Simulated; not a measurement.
# Ce5ZrS6 (Ce on 83 % of the Zr sites, one arrangement): spectral function in the small cell's zone

How much of the parent's band structure survives the second element in Ce5ZrS6 (Ce on 83 % of the Zr sites, one arrangement)? Spin–orbit coupling is left out of the bands unless a step names it.

Main program and level: unnamed code; DFT, PBE+U, plane-wave PAW, default files, scalar-relativistic.

The structure was built from a prototype and need not be the compound's stable phase.

In doubt: warnings of the run leave room for a lower electronic state, so energies may not be the lowest and differences between runs may mislead; a part-filled 4f shell, where there is one, can sit in one of many states, so energies may not be the lowest and differences between runs may mislead; derivatives with an open 4f shell can jump between states, which bears on forces and vibrations.

**1. The starting structure**

The structure is monoclinic, space group C2/m (No. 12). The conventional cell has a = 6.996 Å, b = 12.117 Å, c = 6.996 Å, α = 90.00°, β = 109.47°, γ = 90.00°. Nearest to Ce lie 6 S at 2.86 Å. Ce has 6 S at 2.86 Å nearest. Nearest to Zr lie 6 S at 2.86 Å. Nearest to S lie 5 Ce at 2.86 Å and 1 Zr at 2.86 Å. Nearest to S lie 5 Ce at 2.86 Å and 1 Zr at 2.86 Å. It derives from ZrS. How the cell was made: substitutional alloy; site: Zr; solute: Ce; fraction 0.8333; sites picked by the rule 'random', which a small cell need not show; lattice typed at the start. Farther neighbours and most contacts between anions are not listed.

**2. Relaxation**

Atoms near a foreign or missing neighbour move off the ideal sites, so they are relaxed first.

File input.yaml:

```yaml
crystal:
  lattice:
    - [2.856, -2.856, -5.712]
    - [2.856, 5.712, 2.856]
    - [2.856, -2.856, 5.712]
  atoms:
    - { symbol: Ce, position: [0.6666666667, 0.3333333333, 0.0], spin: 1.0 }
    - { symbol: Ce, position: [0.5, 0.0, 0.5], spin: 1.0 }
    - { symbol: Ce, position: [0.8333333333, 0.6666666667, 0.5], spin: 1.0 }
    - { symbol: Ce, position: [0.0, 0.0, 0.0], spin: 1.0 }
    - { symbol: Ce, position: [0.3333333333, 0.6666666667, 0.0], spin: 1.0 }
    - { symbol: Zr, position: [0.1666666667, 0.3333333333, 0.5] }
    - { symbol: S, position: [0.75, 0.0, 0.25] }
    - { symbol: S, position: [0.5833333333, 0.6666666667, 0.75] }
    - { symbol: S, position: [0.9166666667, 0.3333333333, 0.75] }
    - { symbol: S, position: [0.0833333333, 0.6666666667, 0.25] }
    - { symbol: S, position: [0.4166666667, 0.3333333333, 0.25] }
    - { symbol: S, position: [0.25, 0.0, 0.75] }
magnetization:
  spin_polarized: true
kpoints:
  mp_grid: { grid: [4, 4, 4] }
scf:
  occupations: { method: fermi_dirac, width: 0.02 }
  n_extra_bands: 11
hamiltonian:
  xc: pbe
  pseudopotentials: { kind: paw }
  hubbard: [{ species: Ce, l: f, u_eff: 5 }]
output:
  forces: true
relax:
  f_tol: 0.04
  max_steps: 40
```

The run is started by

```bash
$ dft run input.yaml --threads 4 --pin off --max-ram 12288MiB --backend cpu --events-out ev --progress --plain --runs-dir out
```

Numbers of over 12 decimals in the logs are rounded to 6 here.

Log:

```text
Warning: the band count 65 (scf.n_extra_bands) hosts the net moment |M| = 5.0000 μB (N_el = 108) but caps the reachable moment at 2·n_bands − N_el = 22.0000 μB, below the 69 bands that the automatic rule leaves for it — a moment growing past the seed, or the majority channel's smearing tail, pins there with fewer empty majority states than that count leaves; raise or omit scf.n_extra_bands unless the cap is intended
Ce: projections on atomic orbitals take those of the free atom [Kr 4d10] 4f1 5s2 5p6 5d1 6s2, of charge +0.00 (hamiltonian.pseudopotentials.projection_atoms); the dataset's partial waves leave at most 1.4e-5 of an orbital's norm unspanned inside its sphere
Zr: projections on atomic orbitals take those of the free atom [Ar 3d10] 4s2 4p6 4d2 5s2, of charge +0.00 (hamiltonian.pseudopotentials.projection_atoms); the dataset's partial waves leave at most 4.4e-6 of an orbital's norm unspanned inside its sphere
S: projections on atomic orbitals take those of the free atom [Ne] 3s2 3p4, of charge +0.00 (hamiltonian.pseudopotentials.projection_atoms); the dataset's partial waves leave at most 1.6e-7 of an orbital's norm unspanned inside its sphere
scf.n_extra_bands = 11 over 54 filled bands (N_el = 108.0): the run solves 65 bands
Engine: dft, x86_64-unknown-linux-gnu
Pseudopotentials: kind: paw
Pseudopotential: Ce, paw, valence charge 12, recommended cutoff 420 eV (normal), Ce.paw
Pseudopotential: Zr, paw, valence charge 12, recommended cutoff 420 eV (normal), Zr.paw
Pseudopotential: S, paw, valence charge 6, recommended cutoff 420 eV (normal), S.paw
Functional definition: PBE
  parameter kappa = 0.804
  parameter beta = 0.066725
  exchange = pbe_x(kappa = kappa, mu = beta*pi^2/3)
  correlation = pbe_c(beta = beta)
Crystal: 12 atoms, lattice volume = 279.548 Å³
Basis set: ecut = 420 eV, 5487 PW (Γ), exchange–correlation on 96×96×96 points (8 copies of the dense FFT grid, shifted against one another)
Bands: 65, of which v1, the nominal top of the filled ones, is band 54 counted from 1 (53 counted from 0)
Symmetry: 4 space group operations
Space group: C2/m (ITA 12), of the structure as read, at distance tolerance 6.5e-5 Å
Magnetic group: BNS 12.58 (UNI 65), of the structure as read, at distance tolerance 6.5e-5 Å
k-points: 24 of 64
Non-local potential: Ce, projectors of the file, l = 0: 3, l = 1: 2, l = 2: 2, l = 3: 3
Non-local potential: Zr, projectors of the file, l = 0: 3, l = 1: 2, l = 2: 2, l = 3: 2
Non-local potential: S, projectors of the file, l = 0: 2, l = 1: 2, l = 2: 2
PAW form: soft (Blöchl's): semilocal exchange-correlation on the pseudo side does not see the compensation charge
PAW one-centre angular grid: Ce, 590 points (default); XC on 64 Gauss nodes
PAW one-centre angular grid: Zr, 590 points (default); XC on 64 Gauss nodes
PAW one-centre angular grid: S, 110 points (default); XC on 64 Gauss nodes
Initial density: superposition of atomic densities (chi_scale 0.1, normalization cell, long waves kept (reshape's long-wave potential 0.01 eV rms))
Starting moments: Σ|m| = 5 μB on 5 of 12 sites
Initial wavefunctions: pseudopotential atomic-orbital guess
Functional: x = pbe(κ = 0.804, μ = 0.219515), c = pbe(β = 0.066725)
SCF iter   1: F=—  HF=-42460.565886 eV  |F-HF|=—  |Δ(HF+E_count)|=         —  Δρ=1.06e-1 (↑1.06e-1 ↓8.26e-2)  dr2=5.99e1  dr2_m=2.52e0  M=1.391 μB ∫|m|=1.396 μB  β_m=0.30  ethr=3.10e-3  ⟨swp⟩=9.0  Hψ=15415  notcnv=0
Mixer restart at iter 1: flushing history
preconditioner: auto → Kerker (q_TF=auto, 2.328 Å⁻¹)  [metal: Δε(μ)=0.008 eV  Ē_g=11.217 eV  σ=0.020 eV  W_gap=0.10  n_scr=62 (ndim 8)  ℏωp=21.1 eV  f_vac=0.001  D(μ)=9.72/eV (n_scr^D=76)]
spin=Collinear: Kerker preconditioning applied to the charge; magnetization (m = ρ↑ − ρ↓) channel mixes plain (no charge-response kernel on spin).
SCF iter   2: F=—  HF=-42484.468395 eV  |F-HF|=—  |Δ(HF+E_count)|=    2.39e1  Δρ=5.91e-2 (↑4.06e-2 ↓5.91e-2)  dr2=1.06e1  dr2_m=6.40e-1  M=3.913 μB ∫|m|=3.913 μB  β_m=0.39  ethr=3.10e-3  ⟨swp⟩=8.1  Hψ=9241  notcnv=0  defer=137
SCF iter   3: F=—  HF=-42484.793428 eV  |F-HF|=—  |Δ(HF+E_count)|=   3.25e-1  Δρ=2.68e-2 (↑1.52e-2 ↓2.68e-2)  dr2=1.22e0  dr2_m=1.78e-1  M=2.591 μB ∫|m|=2.844 μB  β_m=0.50  ethr=3.10e-3  ⟨swp⟩=14.0  Hψ=16981  notcnv=0  defer=194
SCF iter   4: F=—  HF=-42480.496472 eV  |F-HF|=—  |Δ(HF+E_count)|=    4.30e0  Δρ=1.96e-2 (↑8.75e-3 ↓1.96e-2)  dr2=1.77e0  dr2_m=2.49e-1  M=0.023 μB ∫|m|=2.179 μB  β_m=0.75  ethr=1.13e-3  ⟨swp⟩=12.5  Hψ=13949  notcnv=1  defer=245
SCF iter   5: F=—  HF=-42485.269558 eV  |F-HF|=—  |Δ(HF+E_count)|=    4.77e0  Δρ=1.21e-2 (↑1.19e-2 ↓1.21e-2)  dr2=5.02e-2  dr2_m=3.52e-1  M=2.509 μB ∫|m|=2.876 μB  β_m=0.63  ethr=1.13e-3  ⟨swp⟩=10.9  Hψ=11552  notcnv=0  defer=215
SCF iter   6: F=—  HF=-42485.935085 eV  |F-HF|=—  |Δ(HF+E_count)|=   6.66e-1  Δρ=1.89e-2 (↑1.89e-2 ↓1.59e-2)  dr2=7.08e-2  dr2_m=7.43e-1  M=3.034 μB ∫|m|=3.467 μB  β_m=0.63  ethr=4.65e-5  ⟨swp⟩=10.2  Hψ=10846  notcnv=0  defer=246
SCF iter   7: F=—  HF=-42487.391783 eV  |F-HF|=—  |Δ(HF+E_count)|=    1.46e0  Δρ=2.52e-2 (↑2.52e-2 ↓2.03e-2)  dr2=1.27e-1  dr2_m=1.28e0  M=3.628 μB ∫|m|=4.209 μB  β_m=0.81  ethr=4.65e-5  ⟨swp⟩=9.0  Hψ=10181  notcnv=0  defer=323
SCF iter   8: F=—  HF=-42488.364350 eV  |F-HF|=—  |Δ(HF+E_count)|=   9.73e-1  Δρ=2.74e-2 (↑2.74e-2 ↓2.11e-2)  dr2=1.85e-1  dr2_m=1.46e0  M=3.991 μB ∫|m|=4.602 μB  β_m=0.91  ethr=4.65e-5  ⟨swp⟩=9.6  Hψ=9882  notcnv=0  defer=317
SCF iter   9: F=—  HF=-42488.874557 eV  |F-HF|=—  |Δ(HF+E_count)|=   5.10e-1  Δρ=2.62e-2 (↑2.62e-2 ↓2.08e-2)  dr2=1.33e-1  dr2_m=1.37e0  M=4.134 μB ∫|m|=4.784 μB  β_m=0.59  ethr=4.65e-5  ⟨swp⟩=10.2  Hψ=11098  notcnv=0  defer=313
SCF iter  10: F=—  HF=-42487.695982 eV  |F-HF|=—  |Δ(HF+E_count)|=    1.18e0  Δρ=1.91e-2 (↑1.91e-2 ↓1.49e-2)  dr2=1.05e-1  dr2_m=6.98e-1  M=3.727 μB ∫|m|=4.268 μB  β_m=0.98  ethr=4.65e-5  ⟨swp⟩=10.5  Hψ=10678  notcnv=0  defer=337
SCF iter  11: F=—  HF=-42486.074349 eV  |F-HF|=—  |Δ(HF+E_count)|=    1.62e0  Δρ=1.61e-2 (↑1.61e-2 ↓7.89e-3)  dr2=1.65e-1  dr2_m=3.53e-1  M=2.986 μB ∫|m|=3.634 μB  β_m=0.11  ethr=4.65e-5  ⟨swp⟩=10.9  Hψ=12096  notcnv=0  defer=303
SCF iter  12: F=—  HF=-42486.161272 eV  |F-HF|=—  |Δ(HF+E_count)|=   8.69e-2  Δρ=1.47e-2 (↑1.47e-2 ↓7.39e-3)  dr2=1.46e-1  dr2_m=2.92e-1  M=2.862 μB ∫|m|=3.519 μB  β_m=0.60  ethr=4.65e-5  ⟨swp⟩=12.9  Hψ=15591  notcnv=0  defer=275
SCF iter  13: F=—  HF=-42495.465745 eV  |F-HF|=—  |Δ(HF+E_count)|=         —  Δρ=4.51e-2 (↑4.51e-2 ↓9.31e-3)  dr2=3.75e0  dr2_m=1.80e0  M=4.414 μB ∫|m|=5.215 μB  β_m=1.00  ethr=4.65e-5  ⟨swp⟩=9.5  Hψ=10050  notcnv=0  defer=272
[...]
SCF iter  67: F=—  HF=-42493.522581 eV  |F-HF|=—  |Δ(HF+E_count)|=   6.18e-3  Δρ=1.24e-4 (↑1.24e-4 ↓9.78e-5)  dr2=5.20e-4  dr2_m=6.86e-6  M=5.226 μB ∫|m|=5.641 μB  ethr=5.77e-10  ⟨swp⟩=2.0  Hψ=18392  notcnv=0
SCF iter  68: F=—  HF=-42493.528124 eV  |F-HF|=—  |Δ(HF+E_count)|=   5.54e-3  Δρ=8.68e-5 (↑8.68e-5 ↓7.40e-5)  dr2=1.90e-4  dr2_m=3.28e-6  M=5.231 μB ∫|m|=5.649 μB  ethr=5.77e-10  ⟨swp⟩=2.0  Hψ=18181  notcnv=0
SCF iter  69: F=—  HF=-42493.531657 eV  |F-HF|=—  |Δ(HF+E_count)|=   3.53e-3  Δρ=1.29e-4 (↑1.29e-4 ↓4.74e-5)  dr2=1.73e-4  dr2_m=8.49e-6  M=5.237 μB ∫|m|=5.654 μB  ethr=5.77e-10  ⟨swp⟩=2.1  Hψ=18171  notcnv=0
SCF iter  70: F=—  HF=-42493.533042 eV  |F-HF|=—  |Δ(HF+E_count)|=   1.39e-3  Δρ=7.71e-5 (↑7.71e-5 ↓5.17e-5)  dr2=9.59e-5  dr2_m=5.98e-6  M=5.239 μB ∫|m|=5.657 μB  ethr=5.77e-10  ⟨swp⟩=2.0  Hψ=17047  notcnv=0
SCF iter  71: F=—  HF=-42493.534209 eV  |F-HF|=—  |Δ(HF+E_count)|=   1.17e-3  Δρ=3.80e-5 (↑3.80e-5 ↓2.15e-5)  dr2=3.53e-6  dr2_m=1.73e-6  M=5.242 μB ∫|m|=5.656 μB  ethr=5.77e-10  ⟨swp⟩=2.0  Hψ=16977  notcnv=0
SCF iter  72: F=—  HF=-42493.535028 eV  |F-HF|=—  |Δ(HF+E_count)|=   8.19e-4  Δρ=2.51e-5 (↑2.51e-5 ↓1.81e-5)  dr2=6.21e-6  dr2_m=4.35e-7  M=5.246 μB ∫|m|=5.657 μB  ethr=5.77e-10  ⟨swp⟩=1.9  Hψ=15813  notcnv=0
SCF iter  73: F=—  HF=-42493.535448 eV  |F-HF|=—  |Δ(HF+E_count)|=   4.20e-4  Δρ=2.40e-5 (↑2.40e-5 ↓1.41e-5)  dr2=4.78e-6  dr2_m=4.49e-7  M=5.250 μB ∫|m|=5.657 μB  ethr=5.77e-10  ⟨swp⟩=2.0  Hψ=14370  notcnv=0
SCF iter  74: F=—  HF=-42493.535726 eV  |F-HF|=—  |Δ(HF+E_count)|=   2.79e-4  Δρ=2.16e-5 (↑2.16e-5 ↓1.15e-5)  dr2=5.44e-6  dr2_m=2.35e-7  M=5.253 μB ∫|m|=5.657 μB  ethr=5.77e-10  ⟨swp⟩=2.0  Hψ=14256  notcnv=0
SCF iter  75: F=—  HF=-42493.535880 eV  |F-HF|=—  |Δ(HF+E_count)|=   1.53e-4  Δρ=1.52e-5 (↑1.52e-5 ↓1.00e-5)  dr2=3.76e-6  dr2_m=1.25e-7  M=5.255 μB ∫|m|=5.657 μB  ethr=5.77e-10  ⟨swp⟩=1.9  Hψ=13732  notcnv=0
SCF iter  76: F=—  HF=-42493.535948 eV  |F-HF|=—  |Δ(HF+E_count)|=   6.88e-5  Δρ=1.06e-5 (↑1.06e-5 ↓6.16e-6)  dr2=1.00e-6  dr2_m=1.04e-7  M=5.256 μB ∫|m|=5.658 μB  ethr=5.77e-10  ⟨swp⟩=2.0  Hψ=13218  notcnv=0
SCF iter  77: F=—  HF=-42493.535991 eV  |F-HF|=—  |Δ(HF+E_count)|=   4.28e-5  Δρ=7.01e-6 (↑7.01e-6 ↓3.56e-6)  dr2=2.00e-7  dr2_m=4.70e-8  M=5.257 μB ∫|m|=5.657 μB  ethr=5.77e-10  ⟨swp⟩=1.9  Hψ=12100  notcnv=0
SCF iter  78: F=—  HF=-42493.536034 eV  |F-HF|=—  |Δ(HF+E_count)|=   4.26e-5  Δρ=5.60e-6 (↑5.60e-6 ↓3.80e-6)  dr2=3.18e-7  dr2_m=3.22e-8  M=5.258 μB ∫|m|=5.657 μB  ethr=1.85e-10  ⟨swp⟩=2.0  Hψ=13704  notcnv=0
SCF iter  79: F=—  HF=-42493.536083 eV  |F-HF|=—  |Δ(HF+E_count)|=   4.96e-5  Δρ=4.04e-6 (↑4.04e-6 ↓3.14e-6)  dr2=1.22e-7  dr2_m=2.18e-8  M=5.260 μB ∫|m|=5.657 μB  ethr=1.85e-10  ⟨swp⟩=2.0  Hψ=13438  notcnv=0
SCF iter  80: F=—  HF=-42493.536123 eV  |F-HF|=—  |Δ(HF+E_count)|=   3.98e-5  Δρ=2.87e-6 (↑2.87e-6 ↓2.37e-6)  dr2=6.23e-8  dr2_m=6.50e-9  M=5.262 μB ∫|m|=5.657 μB  ethr=9.26e-11  ⟨swp⟩=2.0  Hψ=14370  notcnv=0
SCF iter  81: F=-42493.536142 eV  HF=-42493.536142 eV  |F-HF|=4.12e-8  |Δ(HF+E_count)|=   1.90e-5  Δρ=1.91e-6 (↑1.91e-6 ↓1.75e-6)  dr2=2.49e-8  dr2_m=4.02e-9  M=5.264 μB ∫|m|=5.656 μB  ethr=5.77e-11  ⟨swp⟩=2.0  Hψ=13757  notcnv=0
SCF iter  82: F=-42493.536142 eV  HF=-42493.536142 eV  |F-HF|=4.12e-8  |Δ(HF+E_count)|=  7.28e-12  Δρ=1.91e-6 (↑1.91e-6 ↓1.76e-6)  dr2=2.49e-8  dr2_m=4.02e-9  M=5.264 μB ∫|m|=5.656 μB  ethr=2.31e-11  ⟨swp⟩=2.0  Hψ=13987  notcnv=0
SCF 1 converged in 82 iterations: F = -42493.536142 eV  dr2 = 2.49e-8
WARN: a single-point calculation of the run's input, under the relaxation's own `scf.mixing.negative_modes` where the relaxation goes by `scf.lower_state_search: light` itself or types `scf.max_iter`, was made at the relaxed geometry, from the atoms, in 82 SCF iterations in all. It converged +5.5 meV from the relaxation's final energy, with moments (0.99, 0.99, 0.99, 1.00, 1.00, -0.05, -0.01, -0.01, -0.01, -0.01, -0.01, -0.01 Bohr magnetons, atom by atom), which does not count as lower, and the relaxation's result stands. No further magnetic order was relaxed to its end, and one can end lower (see `relax.adjacent_minimum`). [rest of the remark cut]
SCF converged after 9 iterations
Magnetization: 5.1842 μB (56.5921 up, 51.4079 down)
Absolute magnetization: 5.5705 μB (∫|ρ↑−ρ↓|, with the PAW one-centre terms)
Spin contamination: 0.0753 ħ² per cell (⟨S²⟩ above its minimum at these occupations)
Per-site moments (μB) at R_I (Å): [(0.987888, 1.181710), (0.988788, 1.179539), (0.988788, 1.179539), (0.987529, 1.180727), (0.987529, 1.180727), (-0.068961, 1.118046), (-0.00776708, 1.118046), (-0.00776708, 1.118046), (-0.00741248, 1.127458), (-0.00776708, 1.118046), (-0.00741248, 1.127458), (-0.00776708, 1.118046)]
Free energy (F): -42493.541659 eV
Harris-Foulkes:  -42493.541659 eV  (|F-HF|=6.51e-8)
Internal energy: -42493.531994 eV  (E = F + TS)
E sigma→0 (E₀):  -42493.536827 eV
Entropy (-TS):   -0.009666 eV (-0.805 meV/atom)
Fermi energy:    12.798945 eV
--- Per-component energies (eV) ---
  E_band       = -132.949126
  E_kinetic    = 2827.603937
  E_local      = -3172.252163  (includes V_loc(G=0)·N_el)
  E_nonlocal   = 60.619459
  E_hartree    = 1028.633463
  E_xc         = -1863.240424
  E_vxc        = -1958.676446  (∫ρ·V_xc dr)
  E_hubbard    = 1.562813  (on-site DFT+U / exact-exchange correction)
  E_vhub       = -10.796733  (the Hubbard potential's part of the band-sum identity)
  E_paw        = -33956.359359  (= ΣΔE_a)
  E_vpaw       = 63.286639  (= ΣTr[D̂ρ^β])
  E_aug_tail   = 0.000035  (compensation charges beyond the density's cutoff)
  E_ewald      = -7420.099754
  E_smearing   = -0.009666  (= −TS)
  E_closure    = 0.000000  (closes the sum)
  Σ components = -42493.541659   (vs F -42493.541659, Δ=0.00e0)
--- Forces (eV/Å), atoms counted from 1 ---
  atom   1  Ce     0.00000000     0.00000000     0.00000000
  atom   2  Ce     0.00244759     0.00244759     0.00000000
  atom   3  Ce    -0.00244759    -0.00244759     0.00000000
  atom   4  Ce     0.00278386     0.00278386     0.00000000
  atom   5  Ce    -0.00278386    -0.00278386     0.00000000
  atom   6  Zr     0.00000000     0.00000000     0.00000000
  atom   7  S      0.00474167    -0.00229561    -0.01052736
  atom   8  S     -0.00474167     0.00229561     0.01052736
  atom   9  S      0.01920802    -0.01920802    -0.00475114
  atom  10  S      0.00229561    -0.00474167    -0.01052736
  atom  11  S     -0.01920802     0.01920802     0.00475114
  atom  12  S     -0.00229561     0.00474167     0.01052736
  max |Σ_I F_I| component: 3.47e-18 eV/Å
--- Band table (eV; the first three rows and the last of 48) ---
  k-point 0 ↑: bands = [... 50 lower, 9.8554, 9.9337, 9.9342, 12.4229, 12.4780, 12.5133, 12.8912, 12.9307, ... 7 higher]
  k-point 1 ↑: bands = [... 50 lower, 9.8100, 9.8594, 9.9597, 12.6007, 12.7215, 12.7496, 12.9715, 13.0052, ... 7 higher]
  k-point 2 ↑: bands = [... 50 lower, 9.7954, 9.8338, 9.9777, 12.8912, 12.9268, 12.9660, 13.0809, 13.1003, ... 7 higher]
  k-point 23 ↓: bands = [... 50 lower, 12.0952, 13.1205, 13.1912, 13.3326, 13.7385, 13.8185, 14.4058, 14.4315, ... 7 higher]
--- Relaxed structure (4 steps of the walk, 4 accepted, 0 SCFs on fresh bases) ---
  F+E_penalty+E_count = -42493.54165936 eV   max|allowed force component| = 1.921e-2 eV/Å
  atoms:
    - { symbol: Ce, position: [0.666667, 0.333333, -5.551115123125783e-17] }
    - { symbol: Ce, position: [0.500653, 0.00130644, 0.5] }
    - { symbol: Ce, position: [0.832680, 0.665360, 0.5] }
    - { symbol: Ce, position: [-0.00492384, -0.00984767, 4.456263283316593e-19] }
    - { symbol: Ce, position: [0.338257, 0.676514, -2.5308173960912803e-19] }
    - { symbol: Zr, position: [0.166667, 0.333333, 0.5] }
    - { symbol: S, position: [0.771391, 0.016403, 0.263183] }
    - { symbol: S, position: [0.561942, 0.650263, 0.736817] }
    - { symbol: S, position: [0.931336, 0.333333, 0.743145] }
    - { symbol: S, position: [0.088321, 0.650263, 0.263183] }
    - { symbol: S, position: [0.401997, 0.333333, 0.256855] }
    - { symbol: S, position: [0.245012, 0.016403, 0.736817] }
```

Elapsed: 21 min, on 4 threads of Intel Xeon Platinum 8375C at 2.90GHz (Ice Lake), shared host; peak memory 3.1 GiB.

The steps of the relaxation:

```csv
step,energy less that of the first step (eV),largest force component (eV/Å)
1,0.0000,0.8152
2,-0.3490,0.4932
3,-0.4246,0.0600
4,-0.4282,0.0192
4,-0.4282,0.0192
```

Forces are held to the 4 operations that the run works with; a distortion that breaks them can't arise in this run.

The atoms that moved most (Å):

```csv
atom,dx,dy,dz,length
S10,0.005,-0.146,0.000,0.146
S7,0.146,-0.005,0.000,0.146
S12,-0.005,0.146,0.000,0.146
S8,-0.146,0.005,0.000,0.146
S11,-0.022,0.022,0.123,0.127
S9,0.022,-0.022,-0.123,0.127
Ce4,-0.042,-0.042,0.000,0.060
Ce5,0.042,0.042,0.000,0.060
```

The relaxed structure:

```cif
data_structure
_symmetry_space_group_name_H-M 'P 1'
_symmetry_Int_Tables_number 1
_cell_length_a 6.9957
_cell_length_b 6.9957
_cell_length_c 6.9957
_cell_angle_alpha 80.406
_cell_angle_beta 109.471
_cell_angle_gamma 120.000
_cell_volume 279.55
loop_
_atom_site_label
_atom_site_type_symbol
_atom_site_fract_x
_atom_site_fract_y
_atom_site_fract_z
_atom_site_occupancy
Ce1 Ce 0.66667 0.33333 0.00000 1
Ce2 Ce 0.50065 0.00131 0.50000 1
Ce3 Ce 0.83268 0.66536 0.50000 1
Ce4 Ce 0.99508 0.99015 0.00000 1
Ce5 Ce 0.33826 0.67651 0.00000 1
Zr6 Zr 0.16667 0.33333 0.50000 1
S7 S 0.77139 0.01640 0.26318 1
S8 S 0.56194 0.65026 0.73682 1
S9 S 0.93134 0.33333 0.74314 1
S10 S 0.08832 0.65026 0.26318 1
S11 S 0.40200 0.33333 0.25686 1
S12 S 0.24501 0.01640 0.73682 1
```

This step gave:

```
free energy             : -42493.5417 eV
energy at zero smearing : -42493.5368 eV
smearing term TS        : 0.009666 eV
Fermi energy            : 12.80 eV
magnetization           : 5.184 μB
absolute magnetization  : 5.570 μB
symmetry operations     : 4
```

The relaxation ends 36 meV an atom lower, with a largest force component of 0.019 eV/Å.

[end of part 1 of 3]

[Logs are printed without paths, hosts, clocks, repeated set-up lines and the standing remarks that a program may print on its own settings, such as how far it seeks lower states.]

[Hosts, paths, dates, database ids (printed as entryN), source tags and the programs' standing remarks are cut or masked in the printed files.]

[Maps of the electrostatic potential energy from the program leave out the sawtooth potential of an applied field or a dipole correction, so their vacuum need not be flat; work functions include it.]
